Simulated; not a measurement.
## Ta2Sb (built on the sites of a database entry of Ta2N): heat capacity C_V against temperature, fitted and tested on a withheld row

System: Ta2Sb (built on the sites of a database entry of Ta2N), 2 Ta and 1 Sb in the cell, space group P-3m1. Cell as run: a = 3.318, b = 3.318, c = 6.281 Å, angles 90.0, 90.0, 120.0°, 3 atoms. From the study “Lattice dynamics of Ta2Sb (built on the sites of a database entry of Ta2N)”.

Method: DFT PBEsol, scalar-relativistic, plane waves, PAW. Settings shared by all rows: cutoff 420 eV, 15×15×8 k-mesh, 3×3×2 q-mesh, Methfessel-Paxton occupations, smearing width 0.2 eV. The phonon runs are without spin polarisation, although the cell has an odd electron count. Spin-orbit coupling is left out, which can matter for the heavy elements here. The starting cell was built on a prototype and not taken from a measurement, so the phase need not exist. These are harmonic frequencies at zero temperature: anharmonic shifts, linewidths and thermal expansion are left out.

Harmonic thermodynamic functions per atom, from the density of states. Interpolated from a 3×3×2 q mesh.

Results; the value marked ? is withheld:

```tsv
temperature (K)	heat capacity C_V (J/mol-atom/K)
0	0.00
50	11.78
100	19.76
200	23.44
300	24.25
400	24.55
500	?
600	24.77
700	24.81
800	24.84
900	24.86
1000	24.88
```

Q: Fit the rows given and predict the heat capacity C_V at temperature = 500 K.

**Law.** At high temperature the harmonic heat capacity approaches 3R as C_V = 3R (1 − Θ²/20T² + b/T⁴), a parabola in 1/T², with Θ the second-moment Debye temperature. Only rows above 0.85 × 3R are used. In symbols, C_V = c0 + c1 w + c2 w², w = 10⁴/T², with heat capacity C_V in J/mol-atom/K.

**Fit.** Least squares on 8 rows gives c0 = 24.9412, c1 = -6.3695 and c2 = 1.4551.

```tsv
temperature (K)	w	computed	fit	computed − fit
200	0.25	23.44	23.440	0.000
300	0.11111	24.25	24.251	-0.001
400	0.0625	24.55	24.549	0.001
600	0.027778	24.77	24.765	0.005
700	0.020408	24.81	24.812	-0.002
800	0.015625	24.84	24.842	-0.002
900	0.012346	24.86	24.863	-0.003
1000	0.01	24.88	24.878	0.002
```

The intercept, 24.94, stands against 3R = 24.94 J/(mol K). From the linear term, Θ = √(−20 × 10⁴ c1 / c0) = 226 K.

**Prediction.** At temperature = 500 K, w = 0.04, so the law predicts 24.689 J/mol-atom/K. The computed value is 24.69 J/mol-atom/K, within one unit of its last digit of the prediction. The row lies between fitted rows, so this is an interpolation. The miss is of the size of the rounding of the printed values.

Measured cost: 7.4 min on 8 threads of Intel Xeon Platinum 8488C (Sapphire Rapids), shared host (DFPT phonons, PBEsol, Ta2Sb, 3 atoms, k-mesh 15×15×8, cutoff 420 eV, q-mesh 3×3×2).

[Logs are printed without paths, hosts, clocks, repeated set-up lines and the standing remarks that a program may print on its own settings, such as how far it seeks lower states.]

[Hosts, paths, dates, database ids (printed as entryN), source tags and the programs' standing remarks are cut or masked in the printed files.]
